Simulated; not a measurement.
# Photoemission of Ge(111) with CH3, part 2 of 2

Aim: core-level components, unfolded bands and work function of Ge(111) with CH3.

DFT, PBE, plane-wave PAW, default files, scalar-relativistic.

So far, gap on the k-mesh (eV): step 2 (relaxing the atoms) 0.563.

## Step 3: Layer-resolved bands, DOS and potential (continued)

Sums over each group's atoms; left-over states aren't shared out by site. Site centres, by row:

| group | element | shell | occupied states | centre of occupied part (eV) | centre up to the window's top (eV) |
| --- | --- | --- | --- | --- | --- |
| adsorbate | C | 2s | 4.375 | -13.01 | -9.295 |
| adsorbate | C | 2p | 14.34 | -5.718 | -4.91 |
| adsorbate | H | 1s | 9.707 | -8.281 | -6.156 |
| layer 1 | Ge | 4s | 5.043 | -8.902 | -5.574 |
| layer 1 | Ge | 4p | 9.954 | -4.279 | -1.34 |
| layer 1 | Ge | 3d | 39.98 | -24.48 | -24.47 |
| layer 2 | Ge | 4s | 5.279 | -8.629 | -5.574 |
| layer 2 | Ge | 4p | 10.83 | -3.821 | -1.183 |
| layer 2 | Ge | 3d | 39.99 | -24.4 | -24.4 |
| layer 3 | Ge | 4s | 5.286 | -8.645 | -5.73 |
| layer 3 | Ge | 4p | 10.64 | -3.914 | -1.171 |
| layer 3 | Ge | 3d | 39.99 | -24.49 | -24.48 |
| middle | Ge | 4s | 5.288 | -8.646 | -5.752 |
| middle | Ge | 4p | 10.66 | -3.906 | -1.142 |
| middle | Ge | 3d | 39.99 | -24.49 | -24.48 |
| other layers | Ge | 4s | 10.35 | -8.825 | -5.578 |
| other layers | Ge | 4p | 21.26 | -3.907 | -1.093 |
| other layers | Ge | 3d | 79.97 | -24.45 | -24.45 |
| other layers | H | 1s | 4.106 | -5.277 | -2.485 |

Shapes are the site's partial DOS without matrix elements, which overweights lines from ligand s bands. Emission peaks, by row:

| line | energy (eV) | height (%) |
| --- | --- | --- |
| C K | -6.061 | 100 |
| C K | -3.761 | 31.28 |
| C K, E along x | -6.061 | 139.4 |
| C K, E along y | -6.061 | 139.4 |
| C K, E along z | -5.911 | 21.52 |
| C K, E along z | -3.761 | 85.19 |
| Ge K-beta valence | -2.511 | 100 |
| Ge K-beta valence, E along x | -2.411 | 100.2 |
| Ge K-beta valence, E along y | -2.411 | 100.2 |
| Ge K-beta valence, E along z | -2.711 | 100.3 |
| Ge L3-N1 | -10.16 | 100 |
| Ge L3-N1 | -7.511 | 77.15 |

The spectra weight each projected shell by its atomic cross section (Dirac–Hartree–Slater) and angular factor, for linear light with the analyser at 0° from the polarisation. Broadening, on top of any smearing of the DOS itself: a Gaussian of 0.45 eV and a Lorentzian of 0.2 eV plus 0.05 times the binding energy (full widths), Fermi edge at 300 K. Each atom is damped by exp[−depth/(λ cos θ)], θ = 75° from the normal, λ from the universal curve. Curves are cut 10 eV under the photon energy, above any shell that the free atom's threshold puts out of reach, or at the lower edge of the window: 11.2 eV at 21.2 eV, 26.6 eV at 150 eV, 26.6 eV at 1486.7 eV and 26.6 eV at 8047.8 eV. Dipole terms alone, which is rough above 3 keV; no background, satellites or final-state effects.

Share of each shell in the spectrum's area (%), by photon energy:

| shell | 21.2 eV | 150 eV | 1486.7 eV | 8047.8 eV |
| --- | --- | --- | --- | --- |
| C 2s | 0.4 | 5.1 | 1.1 | 1.2 |
| C 2p | 59.9 | 3.6 | 0.0 | 0.0 |
| H 1s | 25.9 | 0.7 | 0.0 | 0.0 |
| Ge 4s | 0.0 | 1.0 | 6.6 | 57.7 |
| Ge 4p | 13.8 | 0.6 | 5.6 | 12.5 |
| Ge 3d | 0.0 | 89.0 | 86.7 | 28.6 |

Cross sections used, in Mb an electron:

| shell | 21.2 eV | 150 eV | 1486.7 eV | 8047.8 eV |
| --- | --- | --- | --- | --- |
| C 2s | 0.58 | 0.084 | 3.1e-4 | 2.0e-6 |
| C 2p | 2.7 | 0.024 | 9.8e-6 | 1.2e-8 |
| H 1s | 1.9 | 0.0055 | 3.0e-6 | 9.6e-9 |
| Ge 4s | 0.0022 | 0.028 | 7.4e-4 | 2.2e-5 |
| Ge 4p | 0.73 | 0.012 | 3.6e-4 | 3.5e-6 |
| Ge 3d | - | 0.63 | 0.0019 | 3.0e-6 |

Regions along c: top from 15.6 to 22.4 Å, middle from 9.9 to 15.5 Å, bottom from 3.0 to 9.7 Å.

States with weight above 0.08 nearest the zero at K of the zone, within the window kept, -7.7 to 4.7 eV (levels that the program groups as degenerate share a row):

| E (eV) | weight, total | weight, top | weight, middle | weight, bottom |
| --- | --- | --- | --- | --- |
| -3.96 | 1.00 | 0.02 | 0.16 | 0.77 |
| -3.81 | 1.00 | 0.43 | 0.50 | 0.03 |
| -3.68 | 1.00 | 0.27 | 0.24 | 0.46 |
| -3.15 | 1.00 | 0.35 | 0.46 | 0.17 |
| -2.41 | 1.00 | 0.07 | 0.63 | 0.28 |
| -2.37 | 1.00 | 0.26 | 0.66 | 0.07 |
| 2.35 | 1.00 | 0.12 | 0.55 | 0.29 |
| 2.37 | 1.00 | 0.19 | 0.61 | 0.19 |
| 2.46 | 1.00 | 0.15 | 0.68 | 0.16 |
| 4.21 | 1.00 | 0.26 | 0.36 | 0.34 |

States with weight above 0.08 nearest the zero at Γ of the zone, within the window kept, -7.7 to 4.7 eV (levels that the program groups as degenerate share a row):

| E (eV) | weight, total | weight, top | weight, middle | weight, bottom |
| --- | --- | --- | --- | --- |
| -1.47 | 1.00 | 0.24 | 0.50 | 0.25 |
| -0.97 | 1.00 | 0.07 | 0.70 | 0.20 |
| -0.97 | 1.00 | 0.07 | 0.70 | 0.20 |
| -0.51 | 1.00 | 0.23 | 0.31 | 0.41 |
| -0.51 | 1.00 | 0.23 | 0.31 | 0.41 |
| 0.00 | 1.00 | 0.19 | 0.55 | 0.23 |
| 0.00 | 1.00 | 0.19 | 0.55 | 0.23 |
| 0.56 | 1.00 | 0.13 | 0.67 | 0.18 |
| 0.77 | 1.00 | 0.08 | 0.38 | 0.51 |
| 0.90 | 1.00 | 0.35 | 0.45 | 0.16 |

States with weight above 0.08 nearest the zero at M of the zone, within the window kept, -7.7 to 4.7 eV (levels that the program groups as degenerate share a row):

| E (eV) | weight, total | weight, top | weight, middle | weight, bottom |
| --- | --- | --- | --- | --- |
| -3.14 | 1.00 | 0.14 | 0.70 | 0.16 |
| -2.59 | 1.00 | 0.07 | 0.69 | 0.21 |
| -2.08 | 1.00 | 0.20 | 0.58 | 0.21 |
| -2.04 | 1.00 | 0.23 | 0.30 | 0.42 |
| -1.44 | 1.00 | 0.19 | 0.56 | 0.21 |
| 1.05 | 1.00 | 0.19 | 0.41 | 0.35 |
| 1.19 | 1.00 | 0.08 | 0.82 | 0.08 |
| 1.57 | 1.00 | 0.24 | 0.31 | 0.39 |
| 1.76 | 1.00 | 0.18 | 0.59 | 0.22 |
| 3.43 | 1.00 | 0.34 | 0.47 | 0.18 |

The largest force component on a free atom is 0.008 eV/Å, so the atoms are at rest for these settings too.

## Step 4: Z+1 stand-in on atom 17

System of this step: Ge23AsH16C4. The cell holds 44 atoms: 16 H, 4 C, 1 As and 23 Ge. Cell: a = 8.004 Å, b = 8.004 Å, c = 25.173 Å, α = 90.0°, β = 90.0°, γ = 60.0°. It derives from Ge. Regions: ad, 16 atoms (4 C and 12 H); L1, 4 atoms (1 As and 3 Ge); L2, 4 atoms (4 Ge); L3, 4 atoms (4 Ge); mid, 4 atoms (4 Ge); rest, 12 atoms (8 Ge and 4 H). Vacuum lies along c.

An atom with a screened core hole acts much like the next element, so total energies with that element on different sites give core-level shifts.

input.yaml reads:

```yaml
crystal:
  lattice:
    - [8.004448763, 0.0, 0.0]
    - [4.0022243815, 6.9320559721, 0.0]
    - [0.0, 0.0, 25.1725556781]
  atoms:
    - { symbol: H, position: [0.1140966285, 0.025483471, 0.7295751041] }
    - { symbol: H, position: [0.8606788451, 0.1139999205, 0.7296102065] }
    - { symbol: H, position: [0.0255780488, 0.8605795025, 0.729596276] }
    - { symbol: H, position: [0.6140966285, 0.025483471, 0.7295751041] }
    - { symbol: H, position: [0.3606788451, 0.1139999205, 0.7296102065] }
    - { symbol: H, position: [0.5255780488, 0.8605795025, 0.729596276] }
    - { symbol: H, position: [0.1140966285, 0.525483471, 0.7295751041] }
    - { symbol: H, position: [0.8606788451, 0.6139999205, 0.7296102065] }
[... 32 atom lines left out ...]
    - { symbol: H, position: [0.0, 0.0, 0.278080624] }
    - { symbol: H, position: [0.5, 0.0, 0.278080624] }
    - { symbol: H, position: [0.0, 0.5, 0.278080624] }
    - { symbol: H, position: [0.5, 0.5, 0.278080624] }
kpoints:
  mp_grid: { grid: [3, 3, 1] }
scf:
  occupations: { method: fermi_dirac, width: 0.02 }
  n_extra_bands: 32
hamiltonian:
  xc: pbe
  pseudopotentials: { kind: paw }
output:
  forces: true
  write_potential: true
  volumetric_format: []
efield:
  axis: 3
  dipole_correction: true
```

On the command line:

```
$ dft run input.yaml --threads 8 --pin off --max-ram 22528MiB --backend cpu --events-out ev --progress --plain --runs-dir out
```

It took 53 s on 8 threads of Arm Neoverse V2, shared host; peak memory 6 GiB.

Numbers from this step:

```yaml
free_energy: -104898.1731 eV
energy_at_zero_smearing: -104898.1631 eV
smearing_term_ts: 0.02000 eV
fermi_energy: 2.255 eV
symmetry_operations: 1
```

## Step 5: Z+1 stand-in on atom 20

System of this step: Ge23AsH16C4. The cell holds 44 atoms: 16 H, 4 C, 23 Ge and 1 As. Cell: a = 8.004 Å, b = 8.004 Å, c = 25.173 Å, α = 90.0°, β = 90.0°, γ = 60.0°. It derives from Ge. Regions: ad, 16 atoms (4 C and 12 H); L1, 4 atoms (3 Ge and 1 As); L2, 4 atoms (4 Ge); L3, 4 atoms (4 Ge); mid, 4 atoms (4 Ge); rest, 12 atoms (8 Ge and 4 H). Vacuum lies along c.

The same swap on atom 20.

input.yaml, as its differences from that of step 4:

```diff
@@ -22,6 +22,6 @@
     - { symbol: C, position: [0.5000947221, 0.5000250997, 0.7146841056] }
-    - { symbol: As, position: [5.83107e-05, 1.82105e-05, 0.6350755596] }
+    - { symbol: Ge, position: [5.83107e-05, 1.82105e-05, 0.6350755596] }
     - { symbol: Ge, position: [0.5000583107, 1.82105e-05, 0.6350755596] }
     - { symbol: Ge, position: [5.83107e-05, 0.5000182105, 0.6350755596] }
-    - { symbol: Ge, position: [0.5000583107, 0.5000182105, 0.6350755596] }
+    - { symbol: As, position: [0.5000583107, 0.5000182105, 0.6350755596] }
     - { symbol: Ge, position: [0.8333861638, 0.3333513703, 0.6019370874] }
```

Wall time 53 s (8 threads); peak memory 6 GiB; 6.9 min of CPU time.

## Step 6: Z+1 stand-in on atom 21

System of this step: Ge23AsH16C4. The cell holds 44 atoms: 16 H, 4 C, 23 Ge and 1 As. Its edges and angles: a = 8.004 Å, b = 8.004 Å, c = 25.173 Å, α = 90.0°, β = 90.0°, γ = 60.0°. It derives from Ge. Regions: ad, 16 atoms (4 C and 12 H); L1, 4 atoms (4 Ge); L2, 4 atoms (1 As and 3 Ge); L3, 4 atoms (4 Ge); mid, 4 atoms (4 Ge); rest, 12 atoms (8 Ge and 4 H). Vacuum lies along c.

The same swap on atom 21.

input.yaml, as its differences from that of step 5:

```diff
@@ -25,4 +25,4 @@
     - { symbol: Ge, position: [5.83107e-05, 0.5000182105, 0.6350755596] }
-    - { symbol: As, position: [0.5000583107, 0.5000182105, 0.6350755596] }
-    - { symbol: Ge, position: [0.8333861638, 0.3333513703, 0.6019370874] }
+    - { symbol: Ge, position: [0.5000583107, 0.5000182105, 0.6350755596] }
+    - { symbol: As, position: [0.8333861638, 0.3333513703, 0.6019370874] }
     - { symbol: Ge, position: [0.3333861638, 0.3333513703, 0.6019370874] }
```

Wall time 53 s (8 threads); peak memory 6 GiB.

Numbers from this step:

```
free energy             : -104898.3332 eV
energy at zero smearing : -104898.3224 eV
smearing term TS        : 0.02154 eV
Fermi energy            : 2.253 eV
```

## Step 7: Z+1 stand-in on atom 29

System of this step: Ge23AsH16C4. The cell holds 44 atoms: 16 H, 4 C, 23 Ge and 1 As. Cell: a = 8.004 Å, b = 8.004 Å, c = 25.173 Å, α = 90.0°, β = 90.0°, γ = 60.0°. It derives from Ge. Regions: ad, 16 atoms (4 C and 12 H); L1, 4 atoms (4 Ge); L2, 4 atoms (4 Ge); L3, 4 atoms (4 Ge); mid, 4 atoms (1 As and 3 Ge); rest, 12 atoms (8 Ge and 4 H). Vacuum lies along c.

The same swap on atom 29.

input.yaml, as its differences from that of step 6:

```diff
@@ -26,3 +26,3 @@
     - { symbol: Ge, position: [0.5000583107, 0.5000182105, 0.6350755596] }
-    - { symbol: As, position: [0.8333861638, 0.3333513703, 0.6019370874] }
+    - { symbol: Ge, position: [0.8333861638, 0.3333513703, 0.6019370874] }
     - { symbol: Ge, position: [0.3333861638, 0.3333513703, 0.6019370874] }
@@ -34,3 +34,3 @@
     - { symbol: Ge, position: [0.3333728292, 0.833337369, 0.5038108473] }
-    - { symbol: Ge, position: [0.1667013291, 0.1666703867, 0.4702161334] }
+    - { symbol: As, position: [0.1667013291, 0.1666703867, 0.4702161334] }
     - { symbol: Ge, position: [0.6667013291, 0.1666703867, 0.4702161334] }
```

It took 53 s on 8 threads; peak memory 6 GiB; 6.9 min of CPU time.

Numbers from this step:

| Quantity | Value |
| --- | --- |
| free energy | -104898.3447 eV |
| energy at zero smearing | -104898.3351 eV |
| smearing term TS | 0.01915 eV |
| Fermi energy | 2.194 eV |

## Step 8: Shifts from the Z+1 runs

An atom with a screened core hole acts like the next element, so the difference of two such total energies is the shift between the two sites; positive is more bound. Shifts count from the last listed atom of each element.

| atom | region | replaced by | shell meant | free energy (eV) | shift (eV) |
| --- | --- | --- | --- | --- | --- |
| Ge17 | layer 1 | As | 3d | -104898.173 | +0.17 |
| Ge20 | layer 1 | As | 3d | -104898.173 | +0.17 |
| Ge21 | layer 2 | As | 3d | -104898.333 | +0.01 |
| Ge29 | middle | As | 3d | -104898.345 | +0.00 |

The stand-in's nearest image is 8.0 Å away. The method gives no absolute levels and the same shift for every shell of an atom. Sites with equal energies can be equivalent by symmetry.

## Step 9: Summary of results

| Item | Value |
| --- | --- |
| ionisation potential | 3.57 eV (upper face; lower face 4.30 eV) |
| electron affinity (Kohn–Sham) | 3.00 eV (slab's lowest empty level against the upper vacuum) |
| Ge core shifts among the listed atoms, from the last listed one | +0.00 to +0.17 eV |

**Reading.** The valence top of Ge(111) with CH3 lies 3.57 eV (upper face; lower face 4.30 eV) below the vacuum and the lowest empty level 3.00 eV below the vacuum of the upper face. No level with weight over 0.3 between −3.0 and 3.0 eV at the labelled points has over 60 % of its weight in the top region and under 6 % in the middle, the test used here for a surface state; levels near these limits can still be surface states of a thicker slab. The upper face's value lies 0.73 eV below that of the hydrogen-covered lower face; the difference is the dipole step of the groups. Core shifts by the Z+1 route: Ge +0.00 to +0.17 eV. Among the sites run, the most bound Ge 3d level is that of Ge20 (layer 1), tied with Ge17, bonded to 3 Ge and 1 C; the least bound, 0.17 eV shallower, that of Ge29 (middle), bonded to 4 Ge. With the next element in place the extra electron enters the lowest empty band of the cell, and its attraction to the stand-in enters the order. At 21.2 eV the valence spectrum has its highest listed peaks within 10.8 eV at 3.8 eV (C 2p) and 6.0 eV (C 2p). At 1486.7 eV the valence spectrum has its highest listed peaks within 13 eV at 2.1 eV (Ge 4p), 3.8 eV (Ge 4p), 7.4 eV (Ge 4s) and 10.1 eV (Ge 4s), and the deeper Ge 3d line at 24.5 eV is higher still (without the spin–orbit splitting that a measurement shows). The shell named is the one with most of the intensity, cross sections included, not always the one with most states there. In the main run, from 1486.7 eV towards hard X-rays the Ge 4s share grows by 51 points, as its cross section falls more slowly with photon energy than those of the shells it gains on. Semilocal functionals put filled localised shells such as Ge 3d too near the top of the filled states. The spectra rest on a 3×3×1 mesh, so closely spaced maxima can be ripples of the mesh. The slab's own atoms span 7.4 Å, so bulk bands appear as a few quantum-well levels, and states of the two faces can mix. The affinity uses the Kohn–Sham gap, which is too small, so the true affinity is lower and the true ionisation potential usually higher.

[Logs are printed without paths, hosts, clocks, repeated set-up lines and the standing remarks that a program may print on its own settings, such as how far it seeks lower states.]

[Hosts, paths, dates, database ids (printed as entryN), source tags and the programs' standing remarks are cut or masked in the printed files.]

[Maps of the electrostatic potential energy from the program leave out the sawtooth potential of an applied field or a dipole correction, so their vacuum need not be flat; work functions include it.]
